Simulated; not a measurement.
# What CaTiO3 (model cell, started as cubic perovskite with Ti in the octahedra) distorts into, part 2 of 3

Which phase does CaTiO3 (model cell, started as cubic perovskite with Ti in the octahedra) fall into along its unstable mode, and how much energy does it gain?

DFT PBEsol, scalar-relativistic, plane waves, PAW; PAW set soft_1.

So far, highest frequency on the path or at a solved wavevector (cm⁻¹): step 2 (response at finite wavevector) 889. Also lowest frequency on the path (cm⁻¹): step 2 -208.

## 4. The mode frozen in, largest atomic shift 0.45 Å

The atoms are moved along the unstable eigenvector, the largest shift by 0.45 Å, with the cell fixed.

input.yaml reads:

```yaml
crystal:
  lattice:
    - [3.8414739575, 3.8414739575, 0.0]
    - [3.8414739575, 0.0, 3.8414739575]
    - [3.8414739575, 0.0, -3.8414739575]
  atoms:
    - { symbol: Ca, position: [0.0, 0.5, 0.5] }
    - { symbol: Ca, position: [0.0, 0.0, 0.0] }
    - { symbol: Ti, position: [0.5, 0.25, 0.75] }
    - { symbol: Ti, position: [0.5, 0.75, 0.25] }
    - { symbol: O, position: [0.5, 0.5585712678, 0.5585712678] }
    - { symbol: O, position: [0.5, -0.0585712678, -0.0585712678] }
    - { symbol: O, position: [0.0, 0.5, 0.0] }
    - { symbol: O, position: [0.0, 0.0, 0.5] }
    - { symbol: O, position: [0.5, 0.0585712678, 0.4414287322] }
    - { symbol: O, position: [0.5, 0.4414287322, 0.0585712678] }
kpoints:
  mp_grid: { grid: [8, 8, 8] }
hamiltonian:
  xc: pbesol
  pseudopotentials: { kind: paw, paw: { folder: soft_1 }, xc_functional: pbe }
scf:
  occupations: { method: gaussian, width: 0.02 }
output:
  forces: true
  stress: true
  eigenvalues: true
```

Launch:

```sh
$ dft run input.yaml --threads 8 --pin off --max-ram 16384MiB --backend cpu --events-out ev --progress --plain --runs-dir out
```

Numbers of over 12 decimals in the logs are rounded to 6 here.

Log:

```text
[...]
Crystal: 10 atoms, lattice volume = 113.377 Å³
Basis set: ecut = 420 eV, 2229 PW (Γ), exchange–correlation on 80×80×80 points (8 copies of the dense FFT grid, shifted against one another)
Bands: 50, of which v1, the nominal top of the filled ones, is band 40 counted from 1 (39 counted from 0)
Symmetry: 16 space group operations
[...]
k-points: 59 of 512
[...]
k-point 0: bands = [... 36 lower, 8.8142, 8.8142, 8.8188, 8.8188, 11.2269, 11.2269, 11.2946, 12.7410, ... 3 higher]
  k-point 1: bands = [... 36 lower, 8.5975, 8.7175, 8.7942, 8.8298, 11.3511, 11.3643, 11.4545, 12.8350, ... 3 higher]
  k-point 2: bands = [... 36 lower, 8.5284, 8.5325, 8.6408, 8.7483, 11.6636, 11.7066, 11.8101, 12.9531, ... 3 higher]
  k-point 58: bands = [... 36 lower, 7.4018, 8.5508, 8.7202, 8.7202, 11.4085, 12.6198, 12.6414, 12.6414, ... 3 higher]
[key lines of the parts left out:]
SCF converged after 9 iterations
Free energy (F): -11917.272167 eV
Fermi energy:    10.074544 eV
P = ⅓ Tr σ = -3.8874 GPa (-38.874 kbar)
```

Run time: 4.8 s. Hardware: 8 threads of Intel Xeon at 2.70GHz, shared host; peak memory 0.76 GiB.

This step gave:

```yaml
pressure: -3.887 GPa
gap_on_the_k_mesh: 2.267 eV
energy_from_the_undistorted_cell: -44.78 meV/atom
```

The energy, extrapolated to zero smearing, is -44.78 meV/atom against the undistorted cell.

The run ends at a pressure of -3.89 GPa, with forces up to 0.067 eV/Å.

## 5. Energy along the mode, all amplitudes (two of the runs are shown above)

An imaginary frequency means negative curvature, so the energy should fall and then rise again as anharmonic terms take over.

This step gave:

```
depth at the lowest point sampled  : 44.78 meV/atom
largest atomic shift at that point : 0.45 Å
```

Energy from the parent against largest atomic shift:

```
largest atomic shift (Å)  energy from the parent (meV/atom)
                   0.000                                  0
                   0.040                             -0.812
                   0.080                              -3.20
                   0.140                              -9.37
                   0.220                              -20.9
                   0.320                              -36.1
                   0.450                              -44.8
                   0.600                              -14.2
```

Displacement at unit largest shift by atom:

```
atom  x (Å)  y (Å)  z (Å)  size
 Ca1   0.00   0.00   0.00  0.00
 Ca2   0.00   0.00   0.00  0.00
 Ti3   0.00   0.00   0.00  0.00
 Ti4   0.00   0.00   0.00  0.00
  O5   1.00   0.00   0.00  1.00
  O6  -1.00   0.00   0.00  1.00
  O7   0.00   0.00   0.00  0.00
  O8   0.00   0.00   0.00  0.00
  O9   0.00   0.00   1.00  1.00
 O10   0.00   0.00  -1.00  1.00
```

The lowest of the steps tried is at 0.45 Å, 44.8 meV/atom below the parent; the bottom of the well need not coincide with a step.

## 6. Relaxation from the frozen mode

Starting from the lowest point found, all atoms and the cell are let go, so that strain and other modes of the same symmetry can join in.

Edit input.yaml of step 4 so:

```diff
@@ -22,3 +22,3 @@
 scf:
-  occupations: { method: gaussian, width: 0.02 }
+  occupations: { method: fixed }
 output:
@@ -27 +27,6 @@
   eigenvalues: true
+relax:
+  adjacent_minimum: "off"
+  f_tol: 0.002
+  max_steps: 120
+  cell: { stress_tol: 0.03 }
```

Log:

```text
[...]
Crystal: 10 atoms, lattice volume = 113.377 Å³
Basis set: ecut = 420 eV, 2229 PW (Γ), exchange–correlation on 80×80×80 points (8 copies of the dense FFT grid, shifted against one another)
Bands: 50, of which v1, the nominal top of the filled ones, is band 40 counted from 1 (39 counted from 0)
Symmetry: 16 space group operations
[...]
k-points: 59 of 512
[...]
SCF iter   1: F=—  HF=-11918.313908 eV  |F-HF|=—  |Δ(HF+E_count)|=         —  Δρ=6.16e-2  dr2=4.25e0  ethr=3.10e-3  ⟨swp⟩=5.0  Hψ=9813  notcnv=0  defer=367
[...]
SCF iter  10: F=-11917.272167 eV  HF=-11917.272167 eV  |F-HF|=4.41e-9  |Δ(HF+E_count)|=   4.06e-8  Δρ=2.98e-6  dr2=1.02e-8  ethr=1.25e-10  ⟨swp⟩=14.1  Hψ=15826  notcnv=0
SCF 1 converged in 10 iterations: F = -11917.272167 eV  dr2 = 1.02e-8
[...]
relax step   1: F+E_penalty+E_count = -11917.27216665 eV  Δ(F+E_penalty+E_count) = +0.000e0 eV  max|allowed force component| = 6.667e-2 eV/Å  Δτ_max = 0.0000 Å  P = -3.887 GPa  Ω = 113.377 Å³  (10 SCF iters, dr2 threshold 1.00e-7 eV, accepted)
Crystal: 10 atoms, lattice volume = 111.071 Å³
Basis set: ecut = 420 eV, 2141 PW (Γ), exchange–correlation on 80×80×80 points (8 copies of the dense FFT grid, shifted against one another)
[...]
iter 1 solved again at ethr=8.57e-6 eV; its pass at ethr=3.10e-3 eV (dr2=6.86e-3 eV) is discarded
[...]
SCF iter   6: F=-11917.331879 eV  HF=-11917.331879 eV  |F-HF|=2.45e-7  |Δ(HF+E_count)|=   1.25e-6  Δρ=2.59e-5  dr2=5.80e-7  ethr=1.25e-9  ⟨swp⟩=11.4  Hψ=16415  notcnv=0
SCF 2 converged in 6 iterations: F = -11917.331879 eV  dr2 = 5.80e-7
[...]
relax step   2: F+E_penalty+E_count = -11917.33187928 eV  Δ(F+E_penalty+E_count) = -5.971e-2 eV  max|allowed force component| = 4.973e-2 eV/Å  Δτ_max = 0.0136 Å  P = -0.494 GPa  Ω = 111.071 Å³  energy of the carried Pulay correction = +5.664e-3 eV  (6 SCF iters, dr2 threshold 1.00e-6 eV, accepted)
Crystal: 10 atoms, lattice volume = 110.409 Å³
[...]
SCF iter   6: F=-11917.345287 eV  HF=-11917.345287 eV  |F-HF|=4.74e-7  |Δ(HF+E_count)|=   4.31e-7  Δρ=2.61e-5  dr2=8.15e-7  ethr=1.25e-9  ⟨swp⟩=12.0  Hψ=16204  notcnv=0
SCF 3 converged in 6 iterations: F = -11917.345287 eV  dr2 = 8.15e-7
relax step   3: F+E_penalty+E_count = -11917.34528684 eV  Δ(F+E_penalty+E_count) = -1.341e-2 eV  max|allowed force component| = 2.118e-2 eV/Å  Δτ_max = 0.0061 Å  P = +0.343 GPa  Ω = 110.409 Å³  energy of the carried Pulay correction = +7.314e-3 eV  (6 SCF iters, dr2 threshold 1.00e-6 eV, accepted)
[...]
relax step   4: F+E_penalty+E_count = -11917.34521643 eV  Δ(F+E_penalty+E_count) = +7.041e-5 eV  max|allowed force component| = 2.839e-2 eV/Å  Δτ_max = 0.0099 Å  P = +0.205 GPa  Ω = 110.559 Å³  energy of the carried Pulay correction = +6.940e-3 eV  (5 SCF iters, dr2 threshold 1.00e-6 eV, accepted)
[...]
relax step   5: F+E_penalty+E_count = -11917.34550046 eV  Δ(F+E_penalty+E_count) = -2.840e-4 eV  max|allowed force component| = 1.801e-4 eV/Å  Δτ_max = 0.0063 Å  P = -0.012 GPa  Ω = 110.615 Å³  energy of the carried Pulay correction = +6.800e-3 eV  (6 SCF iters, dr2 threshold 2.07e-7 eV, accepted)
[...]
relax step   6: F+E_penalty+E_count = -11917.34007023 eV  Δ(F+E_penalty+E_count) = +5.430e-3 eV  max|allowed force component| = 5.441e-6 eV/Å  Δτ_max = 0.0000 Å  P = -0.104 GPa  Ω = 110.615 Å³  stress off target by 1.40e-1 GPa  SCF on the basis re-selected at this cell (its energy is not comparable with the rows above)  (7 SCF iters)
[...]
relax step   7: F+E_penalty+E_count = -11917.34027886 eV  Δ(F+E_penalty+E_count) = -2.086e-4 eV  max|allowed force component| = 9.467e-5 eV/Å  Δτ_max = 0.0007 Å  P = -0.001 GPa  Ω = 110.546 Å³  energy of the carried Pulay correction = +1.725e-4 eV  (5 SCF iters, dr2 threshold 4.89e-8 eV, accepted)
[...]
SCF iter   6: F=-11917.340096 eV  HF=-11917.340096 eV  |F-HF|=1.82e-12  |Δ(HF+E_count)|=    0.00e0  Δρ=6.20e-8  dr2=2.64e-12  ethr=1.00e-12  ⟨swp⟩=4.0  Hψ=8703  notcnv=0
SCF 8 converged in 6 iterations: F = -11917.340096 eV  dr2 = 2.64e-12
relax step   8: F+E_penalty+E_count = -11917.34009583 eV  Δ(F+E_penalty+E_count) = +1.830e-4 eV  max|allowed force component| = 8.737e-5 eV/Å  Δτ_max = 0.0000 Å  P = -0.003 GPa  Ω = 110.546 Å³  stress off target by 4.10e-3 GPa  SCF on the basis re-selected at this cell (its energy is not comparable with the rows above)  (6 SCF iters)
[...]
SCF converged after 6 iterations
Free energy (F): -11917.340096 eV
[...]
Internal energy: -11917.340096 eV  (E = F + TS)
E sigma→0 (E₀):  -11917.340096 eV
Fermi energy:    9.227132 eV
[...]
--- Forces (eV/Å), atoms counted from 1 ---
  atom   1  Ca     0.00000000     0.00000000     0.00000000
  atom   2  Ca     0.00000000     0.00000000     0.00000000
  atom   3  Ti     0.00000000     0.00000000     0.00000000
  atom   4  Ti     0.00000000    -0.00000000    -0.00000000
  atom   5  O      0.00008737     0.00000000     0.00000000
  atom   6  O     -0.00008737     0.00000000     0.00000000
  atom   7  O      0.00000000     0.00000000    -0.00000000
  atom   8  O      0.00000000     0.00000000    -0.00000000
  atom   9  O      0.00000000     0.00000000     0.00008737
  atom  10  O      0.00000000     0.00000000    -0.00008737
  max |Σ_I F_I| component: 1.63e-19 eV/Å
--- Stress (GPa, compression-positive) ---
       -0.004097       0.000000       0.000000
        0.000000      -0.000033       0.000000
        0.000000       0.000000      -0.004097
  P = ⅓ Tr σ = -0.0027 GPa (-0.027 kbar)
--- Band table (eV; the first three rows and the last of 59) ---
  k-point 0: bands = [... 36 lower, 9.1171, 9.1171, 9.2143, 9.2143, 11.6191, 11.6191, 11.7416, 13.2446, ... 6 higher]
  k-point 1: bands = [... 36 lower, 8.9657, 9.0813, 9.1245, 9.1403, 11.7434, 11.7556, 11.9129, 13.3455, ... 6 higher]
  k-point 2: bands = [... 36 lower, 8.8689, 8.8773, 8.9775, 9.0693, 12.0604, 12.0991, 12.2880, 13.4771, ... 6 higher]
  k-point 58: bands = [... 36 lower, 7.7605, 8.8547, 9.1305, 9.1305, 11.8462, 13.0739, 13.0739, 13.1273, ... 6 higher]
--- Relaxed structure (6 steps of the walk, 6 accepted, 2 SCFs on fresh bases) ---
  F+E_penalty+E_count = -11917.34009583 eV   max|allowed force component| = 8.737e-5 eV/Å   (the final SCF, on the basis selected at the relaxed cell)
  cell:  # Å, volume = 110.5463 Å³
    - [3.775420, 3.877784, 0.0]
    - [3.775420, 0, 3.775420]
    - [3.775420, 0, -3.775420]
  atoms:
    - { symbol: Ca, position: [0, 0.5, 0.5] }
    - { symbol: Ca, position: [0, 0, 0] }
    - { symbol: Ti, position: [0.5, 0.25, 0.75] }
    - { symbol: Ti, position: [0.5, 0.75, 0.25] }
    - { symbol: O, position: [0.5, 0.560775, 0.560775] }
    - { symbol: O, position: [0.5, -0.060775, -0.060775] }
    - { symbol: O, position: [0, 0.5, 0.0] }
    - { symbol: O, position: [0, 0.0, 0.5] }
    - { symbol: O, position: [0.5, 0.060775, 0.439225] }
    - { symbol: O, position: [0.5, 0.439225, 0.060775] }
```

It took 33 s on 8 threads; peak memory 0.81 GiB; 3.6 min of CPU time.

Relaxation path:

```
step  energy less that of the first step (eV)  largest force component (eV/Å)  pressure (GPa)  volume (Å³)
   1                                   0.0000                          0.0667           -3.89       113.38
   2                                  -0.0597                          0.0497           -0.49       111.07
   3                                  -0.0731                          0.0212            0.34       110.41
   4                                  -0.0730                          0.0284            0.21       110.56
   5                                  -0.0733                          0.0002           -0.01       110.61
  6*                                  -0.0679                          0.0000           -0.10       110.61
   7                                  -0.0681                          0.0001            0.00       110.55
  8*                                  -0.0679                          0.0001            0.00       110.55
```

Relaxation steps marked * repeat the geometry before them on a plane-wave basis chosen anew for their cell, so energy and pressure can jump there.

The run keeps the 16 symmetry operations that it works with, so distortions that break them were not tested.

```
conventional cell, symmetrised  before  after  change
                         a (Å)   5.433  5.339  -1.7 %
                         b (Å)   5.433  5.339  -1.7 %
                         c (Å)   7.683  7.756  +0.9 %
              volume (Å³/atom)   11.34  11.05  -2.5 %
```

The atoms that moved most (Å, as changes of fractional coordinates times the final cell):

```
atom      dx     dy      dz  length
  O5   0.017  0.000   0.000   0.017
  O9   0.000  0.000   0.017   0.017
 O10   0.000  0.000  -0.017   0.017
  O6  -0.017  0.000   0.000   0.017
```

This step gave:

- pressure: -0.002743 GPa
- gap on the k-mesh: 2.381 eV
- volume per atom: 11.05 Å³

The distorted start has space group I4/mcm; the relaxation ends in I4/mcm.

## 7. The new phase in its own primitive cell

The relaxed structure is symmetrised, reduced to its primitive cell and relaxed tightly, as its phonons need.

input.yaml, the sections that differ from step 6:

```yaml
crystal:
  lattice:
    - [-2.6696251185, 2.6696251185, 3.8777840129]
    - [2.6696251185, -2.6696251185, 3.8777840129]
    - [2.6696251185, 2.6696251185, -3.8777840129]
  atoms:
    - { symbol: Ca, position: [0.25, 0.75, 0.5] }
    - { symbol: Ca, position: [0.75, 0.25, 0.5] }
    - { symbol: Ti, position: [0.0, 0.0, 0.0] }
    - { symbol: Ti, position: [0.5, 0.5, 0.0] }
    - { symbol: O, position: [0.18922493, 0.68922493, 0.87844986] }
    - { symbol: O, position: [0.81077507, 0.31077507, 0.12155014] }
    - { symbol: O, position: [0.75, 0.75, 0.0] }
    - { symbol: O, position: [0.25, 0.25, 0.0] }
    - { symbol: O, position: [0.31077507, 0.18922493, 0.5] }
    - { symbol: O, position: [0.68922493, 0.81077507, 0.5] }
relax:
  adjacent_minimum: "off"
  f_tol: 0.001
  max_steps: 60
  cell: { stress_tol: 0.01 }
# kpoints, hamiltonian, scf, output: as in step 6
```

Log:

```text
[...]
Crystal: 10 atoms, lattice volume = 110.546 Å³
Basis set: ecut = 420 eV, 2141 PW (Γ), exchange–correlation on 80×80×80 points (8 copies of the dense FFT grid, shifted against one another)
Bands: 50, of which v1, the nominal top of the filled ones, is band 40 counted from 1 (39 counted from 0)
Symmetry: 16 space group operations
[...]
k-points: 59 of 512
[...]
- { symbol: Ti, position: [0.0, 0.0, 0.0] }
    - { symbol: Ti, position: [0.500000, 0.500000, 0.0] }
    - { symbol: O, position: [0.18922493, 0.689225, 0.87844986] }
    - { symbol: O, position: [0.810775, 0.310775, 0.121550] }
    - { symbol: O, position: [0.750000, 0.750000, 0.0] }
    - { symbol: O, position: [0.250000, 0.250000, 0.0] }
    - { symbol: O, position: [0.31077507, 0.18922493, 0.5] }
    - { symbol: O, position: [0.68922493, 0.81077507, 0.5] }
[key lines of the parts left out:]
SCF converged after 7 iterations
Free energy (F): -11917.340096 eV
Fermi energy:    9.227133 eV
P = ⅓ Tr σ = -0.0027 GPa (-0.027 kbar)
```

Run time: 8.8 s. Hardware: 8 threads; peak memory 0.78 GiB.

Little changed from the start: no atom moved by 0.005 Å and no cell edge by 0.1 %.

This step gave:

- pressure: -0.002741 GPa
- direct gap on mesh: 2.381 eV

The largest force component left is 0.062 meV/Å and the pressure is -0.003 GPa, within the tolerances set. The cell now holds 11.05 Å³/atom.

(Continued in part 3 of 3.)

[Logs are printed without paths, hosts, clocks, repeated set-up lines and the standing remarks that a program may print on its own settings, such as how far it seeks lower states.]

[Hosts, paths, dates, database ids (printed as entryN), source tags and the programs' standing remarks are cut or masked in the printed files.]
